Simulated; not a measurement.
# Is the response still linear at 0.3 V/Å? 1T-ZnBr2 5 layers, AA

The dipole of a slab grows in proportion to a weak field along its normal. Does the weak-field slope carry to a strong field?

Set-up. Plane waves with PAW datasets (the program's set soft_2), PBE-D3(BJ); atoms held at their relaxed places, 18 Å of vacuum, dipole correction, cell area 12.14 Å², 18×18 k-points, smearing 0.02585 eV. Without field the slab has a gap of 3.24 eV.

| run | field (V/Å) | dipole (e·Å) |
| --- | --- | --- |
| run 1 | −0.10 | −0.15362 |
| run 2 | 0.00 | 0.00000 |
| run 3 | 0.10 | 0.15362 |
| run 4 | 0.30 | ? |

**Question.** What value belongs in the row marked “?”, and how far can the other rows tell?

A least-squares line through the 3 rows shown has slope 1.536200 and intercept 0.000000; no row lies more than 0.00001 e·Å off it. A perfect conductor with that slope would be 180.95 × 1.53620 / 12.14 = 22.90 Å thick. At 0.30 it gives 1.536200 × 0.30 + 0.000000 = 0.46086 e·Å, beyond the rows fitted. Rounding and scatter of the rows alone allow about ±0.00001 e·Å there.

The run itself gives 0.46108 e·Å: a miss of +0.00022 e·Å. That is under 1 % of the induced dipole, so the response is still linear.

Caveats: Ions are held, so this is the electronic response. Of the series that stay linear within 1 %, this collection keeps about one in seven, and it keeps all that bend.

Measured cost of this study's runs, whether or not they are used above (PBE-D3(BJ), ZnBr2, 15 atoms, cutoff 420 eV), all on 4 threads of Arm Neoverse N1, shared host:

| run | k-mesh | runs | wall time |
| --- | --- | --- | --- |
| cell relaxation | 12×12×1 | 1 | 11 min |
| SCF, bands and DOS | 18×18×1 | 1 | 3.5 min |
| SCF and bands | 18×18×1 | 4 | 3.7 to 3.8 min each |
